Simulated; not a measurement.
**The 1T-PbCl2 bilayer (AA) between two gates**

Aim: charge, voltage and capacitance of the 1T-PbCl2 bilayer (AA) in a field-effect set-up.

Calculated with an electronic-structure code; plane-wave DFT, LDA, built-in PAW, in the first sound run; inputs show where later runs differ.

This is a report of a sequence of runs, with most program output left out.

## (1) Set-up

The cell holds 6 atoms: 4 Cl and 2 Pb. Its edges and angles: a = 3.375 Å, b = 3.375 Å, c = 48.789 Å, α = 90.0°, β = 90.0°, γ = 120.0°. Regions: layer 1: 1T-PbCl2, 3 atoms (2 Cl and 1 Pb); layer 2: 1T-PbCl2, 3 atoms (2 Cl and 1 Pb). Vacuum lies along c.

## (2) Relaxing the slab

The starting cell is a guess, so the in-plane lattice and the atoms are relaxed first, with the slab cut off from its images along the normal.

input.yaml

```yaml
crystal:
  lattice:
    - [3.374642, 0.0, 0.0]
    - [-1.687321, 2.9225257007, 0.0]
    - [0.0, 0.0, 48.7886225744]
  atoms:
    - { symbol: Cl, position: [0.6666666667, 0.3333333333, 0.4089068096] }
    - { symbol: Pb, position: [0.0, 0.0, 0.4385685538] }
    - { symbol: Cl, position: [0.3333333333, 0.6666666667, 0.468230298] }
    - { symbol: Cl, position: [0.6666666667, 0.3333333333, 0.531769702] }
    - { symbol: Pb, position: [0.0, 0.0, 0.5614314462] }
    - { symbol: Cl, position: [0.3333333333, 0.6666666667, 0.5910931904] }
  periodic: [true, true, false]
kpoints:
  mp_grid: { grid: [12, 12, 1] }
hamiltonian:
  xc: lda
scf:
  occupations: { method: fermi_dirac, width: 0.05 }
  convergence: { dr2_threshold: 1.0e-09 }
relax:
  f_tol: 0.004
  max_steps: 90
  cell: {}
output:
  write_potential: true
  write_density: true
  volumetric_format: npy
```

The run is started by

```
$ dft run input.yaml --threads 4 --pin off --max-ram 12288MiB --backend cpu --events-out ev --progress --plain --runs-dir out
```

Run time: 1.7 min. Hardware: 4 threads of Arm Neoverse V1, shared host; peak memory 1.3 GiB; 6.8 min of CPU time.

Relaxation path:

```
step  energy less that of the first step (eV)  largest force component (eV/Å)  volume (Å³)
   1                                   0.0000                          6.7308       481.18
   2                                  -5.3107                          3.1688       504.20
   3                                  -7.6438                          1.0732       553.31
   4                                  -8.4190                          0.3250       605.36
   5                                  -8.7456                          0.0279       659.34
   6                                  -8.8284                          0.0833       707.52
   7                                  -8.8315                          0.0401       706.63
   8                                  -8.8323                          0.0021       707.40
  9*                                  -8.9340                          0.0011       707.40
  10                                  -8.9739                          0.0026       736.04
  11                                  -8.9753                          0.0629       755.22
  12                                  -8.9825                          0.0104       757.92
  13                                  -8.9825                          0.0020       758.18
 14*                                  -8.9834                          0.0020       758.18
```

Relaxation steps marked * repeat the geometry before them on a plane-wave basis chosen anew for their cell, so energy and pressure can jump there.

Forces are held to the 12 operations that the run works with; a distortion that breaks them can't arise in this run.

```
cell as run  before  after   change
      a (Å)   3.375  4.236  +25.5 %
      b (Å)   3.375  4.236  +25.5 %
```

The atoms that moved most (Å, along periodic axes as changes of fractional coordinates times the final cell, across vacuum about the mean position):

```
atom     dx     dy      dz  length
 Cl3  0.000  0.000   0.276   0.276
 Cl4  0.000  0.000  -0.276   0.276
 Pb5  0.000  0.000  -0.237   0.237
 Pb2  0.000  0.000   0.237   0.237
 Cl1  0.000  0.000   0.200   0.200
 Cl6  0.000  0.000  -0.200   0.200
```

The relaxed structure:

```xyz
6
Lattice="4.2361 0.0000 0.0000 -2.1180 3.6685 0.0000 0.0000 0.0000 48.7886" Properties=species:S:1:pos:R:3
Cl    2.1180    1.2228   20.1501
Pb    0.0000    0.0000   21.6337
Cl    0.0000    2.4457   23.1204
Cl    2.1180    1.2228   25.6682
Pb    0.0000    0.0000   27.1550
Cl    0.0000    2.4457   28.6385
```

Numbers from this step:

```yaml
gap_on_the_k_mesh: 2.575 eV
```

The lattice constant a goes from 3.375 to 4.236 Å.

## (3) Gated layer, added electrons 0, start network

The slab is cut off from its images along the normal. A charged sheet stands for each gate, the layer takes the opposite charge, and a barrier ahead of the sheet keeps electrons from leaking to it. The uncharged case sets the zero; a dense mesh is needed because few carriers fill a small part of the zone.

The cell differs from the one that the last finished run ended in (c 48.789 → 47.388 Å).

input.yaml

```yaml
crystal:
  lattice:
    - [4.2360550315, 0.0, 0.0]
    - [-2.1180275157, 3.6685312691, 0.0]
    - [0.0, 0.0, 47.388382423]
  atoms:
    - { symbol: Cl, position: [0.6666666667, 0.3333333333, 0.4104381497] }
    - { symbol: Pb, position: [0.0, 0.0, 0.4417442655] }
    - { symbol: Cl, position: [0.3333333333, 0.6666666667, 0.4731172141] }
    - { symbol: Cl, position: [0.6666666667, 0.3333333333, 0.5268827859] }
    - { symbol: Pb, position: [0.0, 0.0, 0.5582557345] }
    - { symbol: Cl, position: [0.3333333333, 0.6666666667, 0.5895618503] }
  periodic: [true, true, false]
  symmetry: { detect: true }
kpoints:
  mp_grid: { grid: [48, 48, 1] }
  band_path:
    path: [[0, 0, 0], [0.5, 0, 0], [0.33333333, 0.33333333, 0], [0, 0, 0]]
    npoints: 16
hamiltonian:
  xc: lda
scf:
  occupations: { method: fermi_dirac, width: 0.02585 }
  convergence: { dr2_threshold: 1.0e-10 }
output:
  forces: true
  eigenvalues: true
  dos: { projected: true, e_range: [-3, 3], de: 0.01 }
  write_potential: true
  write_density: true
  volumetric_format: npy
  elf: true
external_charges:
  - { charge: 0, barrier: 10, axis: 3, height: 32.438, sigma: 0.25 }
  - { charge: 0, barrier: 10, axis: 3, height: 14.95, sigma: 0.25 }
```

Elapsed: 4.3 min, on 4 threads; peak memory 3.6 GiB.

Numbers from this step:

```
gap along the path                                                                  : 2.575 eV
smallest direct gap along the path                                                  : 2.989 eV
gap, the smaller of path and mesh                                                   : 2.575 eV
potential beyond the upper barrier and gate, less the barrier, from the Fermi level : 5.877 eV
```

Running mean over a fixed 2.5 Å (it still follows the layers) of the planar mean; beyond a gate it holds the 10 eV model barrier. The electron's electrostatic potential energy less the Fermi level by z:

z (Å), electron's electrostatic potential energy less the Fermi level (eV) and a bar from the least value:
```
        4       15.9 ##############################
        6       15.9 ##############################
        8       15.9 ##############################
       10       15.9 ##############################
       12       15.9 ##############################
       14       14.6 ############################
       16        6.8 #################
       18        4.3 #############
       20       -3.8 #
       22       -3.2 ##
       24        1.5 #########
       26       -4.7 
       28       -1.0 #####
       30        5.6 ###############
       32        9.1 ####################
       34       15.8 ##############################
       36       15.9 ##############################
       38       15.9 ##############################
       40       15.9 ##############################
       42       15.9 ##############################
```

The density of states has structure finer than the step of the table below, so its rows give means over 0.1 eV, whole bins alone (the curve runs from -3 to 3.01 eV). Peaks (eV: height): -2.95: 32.9, -2.91: 34.7, -2.70: 20.4, -2.56: 17.7, -1.73: 16.8, -1.63: 16.1, -1.55: 24.2.

The density of states by energy, zero at the Fermi level of the run, which the smearing sets inside the gap; means over each step:

```
energy (eV)  density of states (states/eV a cell)
       -2.9                                  20.7
       -2.8                                  8.31
       -2.7                                  12.3
       -2.6                                  12.7
       -2.5                                  9.73
       -2.4                                 0.419
       -2.3                                 0.179
       -2.2                                 0.267
       -2.1                                 0.335
       -2.0                                 0.438
       -1.9                                  2.66
       -1.8                                  6.90
       -1.7                                  9.57
       -1.6                                  13.2
       -1.5                                  3.94
       -1.4                                  1.67
       -1.3                                 0.519
       -1.2                                     0
       -1.1                                     0
       -1.0                                     0
       -0.9                                     0
       -0.8                                     0
       -0.7                                     0
       -0.6                                     0
       -0.5                                     0
       -0.4                                     0
       -0.3                                     0
       -0.2                                     0
       -0.1                                     0
        0.0                                     0
        0.1                                     0
        0.2                                     0
        0.3                                     0
        0.4                                     0
        0.5                                     0
        0.6                                     0
        0.7                                     0
        0.8                                     0
        0.9                                     0
        1.0                                     0
        1.1                                     0
        1.2                                     0
        1.3                                 0.208
        1.4                                 0.297
        1.5                                 0.588
        1.6                                 0.657
        1.7                                 0.722
        1.8                                 0.808
        1.9                                 0.939
        2.0                                  1.18
        2.1                                  1.90
        2.2                                  2.82
        2.3                                  3.61
        2.4                                  5.75
        2.5                                  4.04
        2.6                                  3.07
        2.7                                  2.55
        2.8                                  3.06
        2.9                                  4.06
```

Projected DOS per atom over height of the atomic layer and energy from the Fermi level. Layers: Cl Pb Cl Cl Pb Cl from below.

Values in states/eV, 22 rows by 6 columns, each cell a mean:
```
0.18 1.29 0.17 0.17 1.29 0.18
0.17 1.25 0.17 0.17 1.25 0.17
0.19 1.61 0.20 0.20 1.61 0.19
0.06 0.63 0.06 0.06 0.63 0.06
0.03 0.32 0.03 0.03 0.32 0.03
0.02 0.21 0.02 0.02 0.21 0.02
0.00 0.04 0.00 0.00 0.04 0.00
0.00 0.00 0.00 0.00 0.00 0.00
0.00 0.00 0.00 0.00 0.00 0.00
0.00 0.00 0.00 0.00 0.00 0.00
0.00 0.00 0.00 0.00 0.00 0.00
0.00 0.00 0.00 0.00 0.00 0.00
0.00 0.00 0.00 0.00 0.00 0.00
0.00 0.00 0.00 0.00 0.00 0.00
0.00 0.00 0.00 0.00 0.00 0.00
0.06 0.03 0.07 0.07 0.03 0.06
1.17 0.66 1.35 1.35 0.66 1.17
1.46 0.74 1.49 1.49 0.74 1.46
0.10 0.03 0.06 0.06 0.03 0.10
0.09 0.01 0.09 0.09 0.01 0.09
2.55 0.08 3.31 3.31 0.08 2.55
3.90 0.12 2.88 2.88 0.12 3.90
```
Columns: height of the atomic layer (Å) from 19.4 to 27.9 (not evenly spaced); rows upwards: energy from the Fermi level (eV) from -2.98 to 2.97.

The electronic bands at the labelled points (eV, zero at the Fermi level of the run, which the smearing sets inside the gap):

```
  point  band 25  band 26  band 27  band 28  band 29  band 30  band 31  band 32
      Γ    -2.83    -2.62    -2.33    -1.72     1.27     1.45     3.22     3.22
halfway    -2.71    -2.50    -1.86    -1.57     2.08     2.31     3.15     3.41
      M    -2.76    -2.69    -1.79    -1.74     2.31     2.36     4.00     4.09
halfway    -2.69    -2.55    -1.65    -1.53     2.78     2.87     3.85     3.95
      K    -2.55    -2.55    -1.63    -1.31     3.46     3.46     3.74     3.74
halfway    -2.71    -2.46    -1.68    -1.60     2.52     2.75     2.83     3.20
      Γ    -2.83    -2.62    -2.33    -1.72     1.27     1.45     3.22     3.22
```

Electrostatic potential energy in the ca plane at fractional y = 0.000, with atoms of Pb within 0.2 Å of it. With pseudopotentials it is smooth inside the atoms' cores, unlike the true potential.

Ten even steps from '0' (-46 eV) to '9' (10 eV), each cell a mean:
```
99999999988888888887762011036778887763011026
99999999988888888887774100257778887775100157
99999999988888888887776544677788887777644567
99999999988888888887777777777778887777777777
99999999988888888887777777777778887777777777
99999999988888888887777777777778887777777777
99999999988888888887777777777778887777777777
99999999988888888887777666677788887777666677
99999999988888888887776312467778887776411367
99999999988888888887763000047778887764000036
99999999988888888887761022036778887762022026
```
Columns run along c (16.0 Å, from fractional 0.26 to 0.59 of the cell; values clipped at the 3rd and 97th percentile), rows up along a (4.2 Å). Atoms in or near the plane, at fractional coordinates: Pb at (0.44, 0.00), Pb at (0.56, 0.00).

Valence density in the ca plane at fractional y = 0.000, with atoms of Pb within 0.2 Å of it. It is the smooth field of the valence electrons, not physical close to the nuclei.

Ten steps, logarithmic in the rise over the least value, from '0' (0.00 × 1e0 e/Å³) to '9' (8.52 × 1e0 e/Å³), each cell a mean:
```
00000000000000000000125899742000000125799752
00000000000000000000124677531000000113577632
00000000000000000000112344321100000112344321
00000000000000000001121122112110001121122112
00000000000000000012222111122211011222111122
00000000000000000012222111122221112222111122
00000000000000000011221111122211011222111122
00000000000000000001112222221110001112222221
00000000000000000000113455421100000112455431
00000000000000000000125788642000000124688742
00000000000000000000136899852000000125899852
```
Columns run along c (16.0 Å, from fractional 0.26 to 0.59 of the cell), rows up along a (4.2 Å). Atoms in or near the plane, at fractional coordinates: Pb at (0.44, 0.00), Pb at (0.56, 0.00).

ELF in the ca plane at fractional y = 0.000, with atoms of Pb within 0.2 Å of it. It is the smooth field of the valence electrons, not physical close to the nuclei.

Values, 6 rows by 16 columns, each cell a mean:
```
0.00 0.00 0.00 0.00 0.00 0.00 0.01 0.15 0.31 0.29 0.18 0.01 0.03 0.32 0.20 0.34
0.00 0.00 0.00 0.00 0.00 0.02 0.16 0.24 0.25 0.26 0.22 0.07 0.16 0.21 0.30 0.21
0.00 0.00 0.00 0.00 0.00 0.06 0.42 0.64 0.21 0.18 0.61 0.18 0.42 0.48 0.08 0.43
0.00 0.00 0.00 0.00 0.00 0.05 0.37 0.56 0.19 0.16 0.53 0.16 0.38 0.40 0.11 0.35
0.00 0.00 0.00 0.00 0.00 0.01 0.09 0.16 0.31 0.33 0.16 0.05 0.10 0.21 0.36 0.23
0.00 0.00 0.00 0.00 0.00 0.00 0.01 0.18 0.26 0.23 0.20 0.01 0.03 0.34 0.10 0.35
```
Columns run along c (16.0 Å, from fractional 0.26 to 0.59 of the cell), rows up along a (4.2 Å). Atoms in or near the plane, at fractional coordinates: Pb at (0.44, 0.00), Pb at (0.56, 0.00).

The gap, the smaller of path and mesh, is 2.575 eV.

## (4) Gated layer, added electrons 1×10¹³ per cm², start atoms

input.yaml, the sections that differ from step 3:

```yaml
total_charge: -0.01554
kpoints:
  mp_grid: { grid: [48, 48, 1] }
output:
  forces: true
  eigenvalues: true
  write_potential: true
  write_density: true
  volumetric_format: npy
external_charges:
  - { charge: 0, barrier: 10, axis: 3, height: 32.438, sigma: 0.25 }
  - { charge: 0.00777, axis: 3, height: 33.938, sigma: 0.5 }
  - { charge: 0, barrier: 10, axis: 3, height: 14.95, sigma: 0.25 }
  - { charge: 0.00777, axis: 3, height: 13.45, sigma: 0.5 }
# crystal, hamiltonian, scf: as in step 3
```

The job ended after 4.6 min (4 threads; peak memory 3.7 GiB; 18 min of CPU time).

This step gave:

```
energy at zero smearing                                                             : -27387.1893 eV
potential beyond the upper barrier and gate, less the barrier, from the Fermi level : 4.073 eV
```

Against the uncharged case this takes +1.80 V.

## (5) Gated layer, added electrons -1×10¹³ per cm², start atoms

input.yaml: that of step 4 with these lines changed.

```diff
@@ -14,3 +14,3 @@
   symmetry: { detect: true }
-total_charge: -0.01554
+total_charge: 0.01554
 kpoints:
@@ -30,4 +30,4 @@
   - { charge: 0, barrier: 10, axis: 3, height: 32.438, sigma: 0.25 }
-  - { charge: 0.00777, axis: 3, height: 33.938, sigma: 0.5 }
+  - { charge: -0.00777, axis: 3, height: 33.938, sigma: 0.5 }
   - { charge: 0, barrier: 10, axis: 3, height: 14.95, sigma: 0.25 }
-  - { charge: 0.00777, axis: 3, height: 13.45, sigma: 0.5 }
+  - { charge: -0.00777, axis: 3, height: 13.45, sigma: 0.5 }
```

It took 4 min on 4 threads; peak memory 3.6 GiB.

Against the uncharged case this takes -1.78 V.

## (6) Gated layer, added electrons 3×10¹³ per cm², start atoms

input.yaml: that of step 5 with these lines changed.

```diff
@@ -14,3 +14,3 @@
   symmetry: { detect: true }
-total_charge: 0.01554
+total_charge: -0.04662
 kpoints:
@@ -30,4 +30,4 @@
   - { charge: 0, barrier: 10, axis: 3, height: 32.438, sigma: 0.25 }
-  - { charge: -0.00777, axis: 3, height: 33.938, sigma: 0.5 }
+  - { charge: 0.02331, axis: 3, height: 33.938, sigma: 0.5 }
   - { charge: 0, barrier: 10, axis: 3, height: 14.95, sigma: 0.25 }
-  - { charge: -0.00777, axis: 3, height: 13.45, sigma: 0.5 }
+  - { charge: 0.02331, axis: 3, height: 13.45, sigma: 0.5 }
```

The job ended after 4.5 min (4 threads; peak memory 3.7 GiB; 18 min of CPU time).

Against the uncharged case this takes +2.87 V.

## (7) Gated layer, added electrons -3×10¹³ per cm², start atoms

input.yaml: that of step 6 with these lines changed.

```diff
@@ -14,3 +14,3 @@
   symmetry: { detect: true }
-total_charge: -0.04662
+total_charge: 0.04662
 kpoints:
@@ -30,4 +30,4 @@
   - { charge: 0, barrier: 10, axis: 3, height: 32.438, sigma: 0.25 }
-  - { charge: 0.02331, axis: 3, height: 33.938, sigma: 0.5 }
+  - { charge: -0.02331, axis: 3, height: 33.938, sigma: 0.5 }
   - { charge: 0, barrier: 10, axis: 3, height: 14.95, sigma: 0.25 }
-  - { charge: 0.02331, axis: 3, height: 13.45, sigma: 0.5 }
+  - { charge: -0.02331, axis: 3, height: 13.45, sigma: 0.5 }
```

Wall time 4.2 min (4 threads); peak memory 3.6 GiB; 17 min of CPU time.

Against the uncharged case this takes -2.79 V.

[end of part 1 of 2]

[Logs are printed without paths, hosts, clocks, repeated set-up lines and the standing remarks that a program may print on its own settings, such as how far it seeks lower states.]

[Hosts, paths, dates, database ids (printed as entryN), source tags and the programs' standing remarks are cut or masked in the printed files.]

[Maps of the electrostatic potential energy from the program leave out the sawtooth potential of an applied field or a dipole correction, so their vacuum need not be flat; planar profiles and work functions include it.]

[The density of states shown here was stored with 400 of the rows of the run's finer table, so its peaks can read low, often by over a quarter, or be missed, and its means over a window can be off by a tenth or more.]
